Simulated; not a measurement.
# Se on Cu(110), longbridge start, 2x2 cell: photoemission fingerprints, part 2 of 3

Wanted: core-level shifts and unfolded surface bands for Se on Cu(110), longbridge start, 2x2 cell.

DFT, PBE, plane-wave PAW, scalar-relativistic; PAW set soft_1.

So far, work function, upper face (eV): step 2 (the clean face) 4.39; step 3 (relaxation) 4.72.

## Step 4: Bands by layer (continued)

A(k,E), middle over k along the path and E. Zero: Fermi level.

Values in eV⁻¹, 12 rows by 16 columns, each cell a mean:
```
0.11 0.13 0.17 0.37 0.26 0.07 0.20 0.29 0.25 0.28 0.32 0.28 0.26 0.24 0.17 0.10
0.14 0.19 0.25 0.15 0.10 0.15 0.14 0.34 0.30 0.38 0.31 0.25 0.29 0.27 0.20 0.15
0.14 0.24 0.39 0.23 0.21 0.14 0.18 0.43 0.44 0.38 0.28 0.23 0.32 0.33 0.25 0.15
0.33 0.41 0.27 0.19 0.19 0.22 0.25 0.51 0.93 0.81 0.68 0.64 0.55 0.54 0.49 0.32
1.08 0.95 0.82 0.85 0.84 0.84 0.95 1.36 1.25 1.06 0.87 0.81 0.82 0.97 1.07 1.13
3.26 3.04 2.93 2.90 2.95 3.06 3.46 3.21 2.95 2.59 2.52 2.58 2.57 2.31 2.62 3.20
3.76 3.86 3.72 3.48 3.18 2.75 2.04 1.63 1.77 2.55 2.91 2.83 2.88 3.30 3.73 3.74
1.53 1.46 1.57 1.76 2.10 2.59 2.60 2.24 2.05 1.91 2.27 2.61 2.84 2.68 1.90 1.58
0.73 1.16 1.24 1.24 1.16 0.95 1.14 1.90 2.22 2.10 1.60 1.34 1.28 1.19 0.93 0.69
0.93 0.49 0.25 0.20 0.21 0.34 0.46 0.47 0.28 0.24 0.24 0.26 0.30 0.65 1.09 0.99
0.60 0.24 0.27 0.29 0.29 0.19 0.41 0.10 0.09 0.08 0.08 0.08 0.08 0.11 0.27 0.66
0.16 0.41 0.10 0.07 0.08 0.40 0.12 0.05 0.05 0.04 0.04 0.04 0.04 0.05 0.07 0.08
```
Columns: k along the path (Å⁻¹) from 0 to 4.18 (not evenly spaced); rows upwards: E (eV) from -7.7 to 3.07.

A(k,E), bottom over k along the path and E. Zero: Fermi level.

Values in eV⁻¹, 12 rows by 16 columns, each cell a mean:
```
0.13 0.22 0.35 0.43 0.28 0.13 0.35 0.27 0.19 0.30 0.44 0.41 0.35 0.47 0.29 0.12
0.51 0.59 0.34 0.17 0.15 0.31 0.20 0.55 0.44 0.64 0.54 0.42 0.44 0.46 0.64 0.52
0.48 0.45 0.61 0.47 0.44 0.24 0.25 0.54 0.87 0.58 0.34 0.27 0.45 0.46 0.42 0.49
0.53 0.60 0.35 0.28 0.27 0.30 0.33 0.62 0.90 0.76 0.67 0.69 0.65 0.64 0.67 0.50
1.83 1.55 1.38 1.36 1.27 1.17 1.31 1.55 1.19 1.13 1.19 1.25 1.09 1.22 1.40 1.81
3.99 3.89 3.79 3.89 4.01 4.11 4.24 3.80 3.79 3.67 3.34 3.19 3.49 3.48 3.73 4.00
3.47 3.54 3.49 3.20 3.05 2.97 2.44 2.14 2.16 2.54 2.99 3.22 3.38 3.69 3.68 3.49
1.07 1.21 1.52 1.77 1.97 2.14 2.25 2.18 2.13 2.07 2.13 2.09 2.08 1.96 1.41 1.08
1.03 0.99 0.81 0.74 0.66 0.54 0.76 1.13 1.26 1.13 0.87 0.77 0.76 0.84 1.03 1.04
0.70 0.45 0.23 0.17 0.19 0.41 0.37 0.27 0.17 0.16 0.15 0.15 0.17 0.34 0.62 0.71
0.34 0.26 0.41 0.44 0.43 0.22 0.25 0.07 0.07 0.06 0.06 0.06 0.06 0.08 0.16 0.35
0.10 0.26 0.10 0.10 0.09 0.25 0.08 0.04 0.04 0.04 0.04 0.04 0.04 0.04 0.05 0.06
```
Columns: k along the path (Å⁻¹) from 0 to 4.18 (not evenly spaced); rows upwards: E (eV) from -7.7 to 3.07.

Peaks of A(k,E) at the labelled points: for each region the eleven nearest the zero at most, each over 6 % of that point's highest, less those above the energy where the solved bands run out; weight and spread sum the levels within three half widths or 0.3 eV, so near peaks share levels. Peaks of the spectral function, the first 40 of 133 rows:

```csv
point,weight on,E (eV),A (1/eV),weight near the peak,rms spread of levels (eV)
X,total,-6,3.014,1.951,0.099
X,total,-5.18,2.982,1.814,0.156
X,total,-4.48,2.654,1.611,0.22
X,total,-2.84,10.7,11.04,0.302
X,total,-2.46,9.226,12.83,0.34
X,total,-2.08,8.664,11.72,0.349
X,total,-1.56,11.87,11.23,0.245
X,total,1.28,1.75,0.964,0.008
X,top,-6.02,0.445,0.282,0.154
X,top,-5.24,0.754,0.487,0.192
X,top,-3.38,1.068,1.488,0.387
X,top,-2.82,1.619,1.95,0.345
X,top,-2.38,1.897,2.233,0.319
X,top,-2.08,2.005,3.185,0.353
X,top,-1.6,2.944,2.692,0.241
X,top,0.14,0.281,0.19,0.267
X,top,1.92,0.2,0.111,0.23
X,top,2.58,0.306,0.199,0.255
X,middle,-6,1.7,1.135,0.087
X,middle,-5.16,1.164,0.695,0.152
X,middle,-4.5,0.712,0.376,0.242
X,middle,-2.84,4.973,4.815,0.293
X,middle,-2.06,3.11,4.32,0.335
X,middle,-1.64,4.024,3.703,0.229
X,bottom,-6,0.869,0.532,0.076
X,bottom,-5.14,1.145,0.613,0.084
X,bottom,-4.48,1.557,0.842,0.082
X,bottom,-2.82,4.14,4.272,0.273
X,bottom,-2.46,4.181,5.238,0.319
X,bottom,-1.48,5.52,4.347,0.218
X,bottom,-0.78,1.528,0.699,0.101
X,bottom,1.28,1.419,0.844,0
Γ,total,-6.52,1.65,0.985,0.108
Γ,total,-4.46,3.509,3.249,0.246
Γ,total,-3.9,4.335,4.215,0.321
Γ,total,-2.78,8.432,10.68,0.33
Γ,total,-2.32,9.458,13.04,0.367
Γ,total,-2.06,9.218,12.77,0.346
Γ,total,0.66,1.633,0.925,0.101
Γ,total,2.58,1.561,1.563,0.289
```

The DOS has structure finer than the step of the table below, so its rows give means over 1 eV, whole bins alone (the curve runs from -15.1 to 4.58 eV). Peaks (eV: height): total -2.7: 79.3, -1.6: 100; Cu 3d -2.7: 75.9, -1.6: 98.3; Cu 4s -5.6: 3.65, -4.4: 4.01, 0.1: 3.60, 1.1: 3.70; Se 4p -4.0: 1.52, -3.0: 0.774, -1.1: 1.60; Cu 4p* 2.2: 3.91, 3.5: 5.79, 4.1: 4.83.

* holds the states left over by the projection beside any projected weight of its own. DOS against E, zero at the Fermi level; means over each step; values in states/eV/cell:

```
E (eV)    total   Cu 3d   Cu 4s    Se 4p   Cu 4p*    Se 4s
   -14  0.00672  2.1e-4  8.0e-4   4.4e-5   9.6e-6  0.00565
   -13     1.99  0.0628   0.232   0.0129  0.00289     1.68
   -12        0       0       0        0        0        0
   -11        0       0       0        0        0        0
   -10        0       0       0        0        0        0
    -9   0.0853  6.7e-4  0.0821   3.8e-4   6.4e-4  0.00155
    -8     1.56  0.0253    1.48  0.00992   0.0173   0.0201
    -7     1.90   0.114    1.70   0.0288   0.0349   0.0158
    -6     4.53   0.776    3.36    0.227    0.118   0.0522
    -5     10.6    5.91    3.63    0.862    0.209   0.0328
    -4     35.2    31.0    2.60     1.10    0.500   0.0427
    -3     64.2    61.1    1.62    0.595    0.836   0.0185
    -2     81.2    79.0    1.34    0.454    0.451   0.0167
    -1     21.3    17.1    2.64     1.10    0.502  0.00980
     0     6.67    1.99    2.82    0.494     1.34   0.0153
     1     6.80    1.00    3.25    0.310     2.22   0.0165
     2     6.61   0.547    2.86    0.194     2.99   0.0225
     3     7.02   0.333    2.06    0.175     4.43   0.0175
     4     6.23   0.215    1.58    0.124     4.31  0.00651
```

This run's widths, added to any smearing of the DOS itself: Gaussian 0.1 eV, Lorentzian 0.1 eV plus 0.08 an eV of depth. Table of intensity by binding energy, zero at the Fermi level; values in % of the maximum within 13 eV:

```
binding energy (eV)  21.2 eV  150 eV  1486.7 eV  5414.7 eV  5950 eV
               -1.0     1.20    1.03       1.09       1.59     1.68
               -0.5     1.82    1.49       1.61       2.53     2.71
                0.0     7.32    3.83       5.28       17.0     19.2
                0.5     14.9    7.74       10.2       29.2     32.7
                1.0     30.0    18.3       21.2       41.7     45.3
                1.5     85.8    82.4       84.2       88.5     89.3
                2.0     93.2    93.3       93.1       93.9     94.1
                2.5     81.1    79.8       79.8       83.6     84.4
                3.0     75.0    71.8       72.5       78.4     79.5
                3.5     55.2    50.4       51.5       60.2     61.7
                4.0     48.2    39.1       41.2       58.4     61.5
                4.5     29.7    21.1       23.9       46.9     51.2
                5.0     17.3    9.63       12.4       35.7     40.0
                5.5     9.60    4.76       7.23       28.9     33.1
                6.0     5.38    2.74       4.82       24.0     27.8
                6.5     3.13    1.73       3.32       18.6     21.6
                7.0     1.87    1.14       2.26       13.2     15.4
                7.5     1.31   0.832       1.78       11.1     13.0
                8.0    0.970   0.641       1.45       9.51     11.1
                8.5    0.709   0.496       1.02       6.25     7.30
                9.0    0.518   0.389      0.641       3.15     3.65
                9.5    0.413   0.323      0.492       2.19     2.52
               10.0    0.343   0.277      0.428       1.96     2.26
               10.5    0.291   0.244      0.407       2.07     2.41
               11.0    0.251   0.222      0.426       2.54     2.97
               11.5        -   0.212      0.511       3.64     4.28
               12.0        -   0.224      0.744       6.25     7.37
               12.5        -   0.288       1.40       13.2     15.6
               13.0        -   0.427       2.65       26.2     31.1
               13.5        -   0.359       2.17       21.4     25.3
               14.0        -   0.212       1.02       9.63     11.4
               14.5        -   0.147      0.546       4.77     5.63
               15.0        -   0.117      0.347       2.79     3.28
```

Maxima picked by a test of local sharpness, so broad peaks and shoulders can be missing; peaks within 0.45 eV of a curve's cut are left out. Valence peaks, by row:

```csv
photon energy (eV),binding energy (eV),height (% of the maximum within 13 eV),main shell,its share (%)
21.2,2.7,82.81,Cu 3d,92.13
21.2,1.7,100,Cu 3d,94.29
150,2.65,81.19,Cu 3d,99.81
150,1.75,100,Cu 3d,99.87
1487,2.65,81.51,Cu 3d,97.4
1487,1.7,100,Cu 3d,98.21
5415,13.15,27.95,Se 4s,95.61
5415,3.85,59.57,Cu 3d,61.97
5415,2.7,86.09,Cu 3d,81.1
5415,1.7,100,Cu 3d,86.59
5950,13.15,33.07,Se 4s,95.74
5950,3.9,62.22,Cu 3d,56.27
5950,2.7,86.95,Cu 3d,78.36
5950,1.7,100,Cu 3d,84.51
```

The planar mean, electrostatic potential oscillates, so the rows of the table below give means over windows of 1.35 Å about each position, cut where the curve ends. Its maxima inside the range that stand out by 2 % of the span (Å: eV): 8.1: -7.41, 9.4: -7.57, 10.8: -7.25, 12.0: -8.58. Its minima: 7.5: -10.8, 8.8: -11.5, 10.0: -11.4, 11.4: -11.5, 12.6: -11.5.

From the Fermi level. Table of planar mean, electrostatic potential by z; means over each step:

```csv
z (Å),"planar mean, electrostatic potential (eV)"
0.68,4.39
2.03,4.33
3.38,4.33
4.73,4.30
6.08,3.21
7.43,-7.64
8.78,-9.38
10.13,-9.35
11.48,-9.71
12.83,-7.80
14.18,2.23
15.53,4.53
16.88,4.69
18.23,4.69
19.58,4.69
20.93,4.61
```

Shapes are the site's partial DOS without matrix elements, which overweights lines from ligand s bands. Intensity against emission energy less the core level's binding energy, zero at the Fermi level; read off at these points; values in % of the unpolarised maximum:

```
emission energy less the core level's binding energy (eV)  Se K-beta valence  Se K-beta valence, E along x  Se K-beta valence, E along y  Se K-beta valence, E along z  Se L3-N1  Cu L-alpha
                                                    -15.0               2.62                          2.64                          2.24                          2.99      24.4       0.271
                                                    -14.0               3.26                          3.19                          2.68                          3.91      61.2       0.335
                                                    -13.0               4.01                          3.96                          3.25                          4.82      97.7       0.420
                                                    -12.0               4.83                          5.03                          4.03                          5.41      45.5       0.485
                                                    -11.0               6.08                          6.63                          5.15                          6.45      19.3       0.604
                                                    -10.0               8.16                          9.15                          6.82                          8.49      10.4       0.789
                                                     -9.0               11.7                          13.5                          9.50                          12.2      7.25        1.09
                                                     -8.0               18.3                          21.6                          14.2                          19.0      6.70        1.63
                                                     -7.0               30.8                          37.8                          23.0                          31.7      6.85        2.76
                                                     -6.0               54.1                          67.8                          40.5                          54.1      8.33        5.73
                                                     -5.0               84.4                          98.3                          71.0                          83.7      7.77        16.0
                                                     -4.4               96.8                           103                          90.2                          97.0      7.69        32.0
                                                     -4.0               99.9                           102                          98.1                          99.3      7.16        46.1
                                                     -3.0               94.3                          92.9                         100.0                          89.8      5.01        81.5
                                                     -2.0               90.3                          81.3                           104                          85.5      4.04        99.6
                                                     -1.3               91.1                          76.7                           110                          85.7      3.19        61.8
                                                     -1.0               88.3                          73.0                           108                          83.1      3.02        35.9
                                                      0.0               59.0                          48.2                          71.6                          56.1      2.15        9.07
                                                      1.0               30.1                          25.2                          35.8                          28.7      1.04        3.53
```

Sums over each group's atoms; left-over states aren't shared out by site. Site centres, by row:

| group | element | shell | occupied states | centre of occupied part (eV) | centre up to the window's top (eV) |
| --- | --- | --- | --- | --- | --- |
| adsorbate | Se | 4s | 1.902 | -12.2 | -11.68 |
| adsorbate | Se | 4p | 4.678 | -3.067 | -2.211 |
| layer 1 | Cu | 4s | 3.72 | -4.22 | -1.552 |
| layer 1 | Cu | 3d | 39.24 | -2.493 | -2.435 |
| layer 2 | Cu | 4s | 3.93 | -4.885 | -2.374 |
| layer 2 | Cu | 3d | 39.17 | -2.832 | -2.764 |
| layer 3 | Cu | 4s | 4.138 | -4.71 | -2.43 |
| layer 3 | Cu | 3d | 39.2 | -2.784 | -2.719 |
| other layers | Cu | 4s | 8.296 | -3.901 | -1.908 |
| other layers | Cu | 3d | 78.55 | -2.493 | -2.439 |

Window up to 4.6 eV. Shell moments, by row:

| element | shell | occupied states an atom | centre of occupied part (eV) | rms width of occupied part (eV) | centre up to the window's top (eV) | rms width up to the window's top (eV) |
| --- | --- | --- | --- | --- | --- | --- |
| Se | 4s | 1.902 | -12.2 | 2.763 | -11.68 | 3.809 |
| Se | 4p | 4.678 | -3.067 | 1.821 | -2.211 | 2.531 |
| Cu | 4s | 1.004 | -4.319 | 2.518 | -2.027 | 3.725 |
| Cu | 4p* | 0.1592 | -2.548 | 1.745 | 1.851 | 2.399 |
| Cu | 3d | 9.808 | -2.619 | 0.9881 | -2.559 | 1.105 |

Recipe: projected DOS times atomic cross section and asymmetry factor (linear light, 30° from the polarisation), occupied states only, Fermi edge at 20 K, a Lorentzian width of 0.1 eV growing by 0.08 eV per eV of binding energy, and a resolution of 0.1 eV. Each atom is damped by exp[−depth/(λ cos θ)], θ = 0° from the normal, λ from the universal curve. Curves are cut 10 eV under the photon energy, above any shell that the free atom's threshold puts out of reach, or at the lower edge of the window: 11.2 eV at 21.2 eV, 15.2 eV at 150 eV, 15.2 eV at 1486.7 eV, 15.2 eV at 5414.7 eV and 15.2 eV at 5950 eV. A star in tables and legends marks shells that hold the states left over by the projection (1.3 % of the filled ones), a stand-in for orbitals that the files don't project on. Matrix elements of the solid and inelastic losses aren't modelled, nor non-dipole terms, which matter above 3 keV.

Share of each shell in the spectrum's area (%), by photon energy:

```
shell  21.2 eV  150 eV  1486.7 eV  5414.7 eV  5950 eV
Se 4s      0.0     0.2        2.0       12.9     14.2
Se 4p     17.3     0.2        2.8        7.6      7.8
Cu 4s      0.7     0.4        4.6       29.7     32.7
Cu 3d     81.7    99.2       90.5       49.5     45.0
```

Cross sections used, in Mb an electron:

```csv
shell,21.2 eV,150 eV,1486.7 eV,5414.7 eV,5950 eV
Se 4s,-,0.040,0.0011,8.1e-5,6.6e-5
Se 4p,2.0,0.021,6.9e-4,2.4e-5,1.9e-5
Cu 4s,0.027,0.011,2.8e-4,1.9e-5,1.5e-5
Cu 3d,0.80,0.44,8.0e-4,5.5e-6,3.7e-6
```

Regions along c: top from 12.0 to 17.8 Å, middle from 9.5 to 12.0 Å, bottom from 3.5 to 9.5 Å.

The largest force component on a free atom is 0.044 eV/Å, a little over the usual target of 0.03 eV/Å. At the Fermi level the DOS is 8.03 states/eV a cell.

## Step 5: Z+1 stand-in on atom 3

System of this step: ZnCu19Se. The cell holds 21 atoms: 1 Se, 19 Cu and 1 Zn. Its edges and angles: a = 7.260 Å, b = 5.134 Å, c = 21.534 Å, α = 90.0°, β = 90.0°, γ = 90.0°. It derives from Cu. Regions: ad, 1 atom (1 Se); L1, 4 atoms (3 Cu and 1 Zn); L2, 4 atoms (4 Cu); L3, 4 atoms (4 Cu); rest, 8 atoms (8 Cu). Vacuum lies along c.

An atom with a screened core hole acts much like the next element, so total energies with that element on different sites give core-level shifts.

Input file input.yaml:

```yaml
crystal:
  lattice:
    - [7.26, 0.0, 0.0]
    - [0.0, 5.1335952314, 0.0]
    - [0.0, 0.0, 21.5335952314]
  atoms:
    - { symbol: Se, position: [0.2499999647, 0.0, 0.6388737811] }
    - { symbol: Cu, position: [-0.0284916452, 0.0, 0.5856646221] }
    - { symbol: Zn, position: [0.528491352, 0.0, 0.5856644635] }
    - { symbol: Cu, position: [-0.0066157456, 0.5, 0.58417864] }
    - { symbol: Cu, position: [0.5066151425, 0.5, 0.5841783443] }
    - { symbol: Cu, position: [0.2499996341, 0.2494986595, 0.5300306884] }
    - { symbol: Cu, position: [0.7500000898, 0.2540425611, 0.5260519639] }
    - { symbol: Cu, position: [0.2499996341, 0.7505013405, 0.5300306884] }
    - { symbol: Cu, position: [0.7500000898, 0.7459574389, 0.5260519639] }
    - { symbol: Cu, position: [0.0, 0.0, 0.467492655] }
    - { symbol: Cu, position: [0.5, 0.0, 0.467492655] }
    - { symbol: Cu, position: [0.0, 0.5, 0.467492655] }
    - { symbol: Cu, position: [0.5, 0.5, 0.467492655] }
    - { symbol: Cu, position: [0.25, 0.25, 0.407892816] }
    - { symbol: Cu, position: [0.75, 0.25, 0.407892816] }
    - { symbol: Cu, position: [0.25, 0.75, 0.407892816] }
    - { symbol: Cu, position: [0.75, 0.75, 0.407892816] }
    - { symbol: Cu, position: [0.0, 0.0, 0.348292978] }
    - { symbol: Cu, position: [0.5, 0.0, 0.348292978] }
    - { symbol: Cu, position: [0.0, 0.5, 0.348292978] }
    - { symbol: Cu, position: [0.5, 0.5, 0.348292978] }
kpoints:
  mp_grid: { grid: [6, 8, 1] }
scf:
  occupations: { method: fermi_dirac, width: 0.05 }
  n_extra_bands: 18
hamiltonian:
  xc: pbe
  pseudopotentials: { kind: paw, paw: { folder: soft_1 } }
output:
  forces: true
  write_potential: true
  volumetric_format: []
efield:
  axis: 3
  dipole_correction: true
```

Started as:

```sh
$ dft run input.yaml --threads 8 --pin off --max-ram 40960MiB --backend cuda --events-out ev --progress --plain --runs-dir out
```

Run time: 5.4 s. Hardware: 1 × NVIDIA GB200 with 8 threads of Arm Neoverse V2, shared host; peak memory 1.7 GiB; 16 s of CPU time.

Numbers from this step:

```yaml
free_energy: -134660.9672 eV
energy_at_zero_smearing: -134660.9345 eV
smearing_term_ts: 0.06536 eV
fermi_energy: 2.103 eV
symmetry_operations: 2
```

## Step 6: Z+1 stand-in on atom 4

System of this step: ZnCu19Se. The cell holds 21 atoms: 1 Se, 19 Cu and 1 Zn. Cell: a = 7.260 Å, b = 5.134 Å, c = 21.534 Å, α = 90.0°, β = 90.0°, γ = 90.0°. It derives from Cu. Regions: ad, 1 atom (1 Se); L1, 4 atoms (3 Cu and 1 Zn); L2, 4 atoms (4 Cu); L3, 4 atoms (4 Cu); rest, 8 atoms (8 Cu). Vacuum lies along c.

The same swap on atom 4.

Changes to input.yaml since step 5:

```diff
@@ -8,4 +8,4 @@
     - { symbol: Cu, position: [-0.0284916452, 0.0, 0.5856646221] }
-    - { symbol: Zn, position: [0.528491352, 0.0, 0.5856644635] }
-    - { symbol: Cu, position: [-0.0066157456, 0.5, 0.58417864] }
+    - { symbol: Cu, position: [0.528491352, 0.0, 0.5856644635] }
+    - { symbol: Zn, position: [-0.0066157456, 0.5, 0.58417864] }
     - { symbol: Cu, position: [0.5066151425, 0.5, 0.5841783443] }
```

Run time: 6.5 s. Hardware: 1 × NVIDIA GB200 with 8 threads; peak memory 1.8 GiB.

This step gave:

```
free energy             : -134661.1932 eV
energy at zero smearing : -134661.1588 eV
smearing term TS        : 0.06884 eV
Fermi energy            : 2.050 eV
```

(Continued in part 3 of 3.)

[Logs are printed without paths, hosts, clocks, repeated set-up lines and the standing remarks that a program may print on its own settings, such as how far it seeks lower states.]

[Hosts, paths, dates, database ids (printed as entryN), source tags and the programs' standing remarks are cut or masked in the printed files.]

[Maps of the electrostatic potential energy from the program leave out the sawtooth potential of an applied field or a dipole correction, so their vacuum need not be flat; work functions include it.]
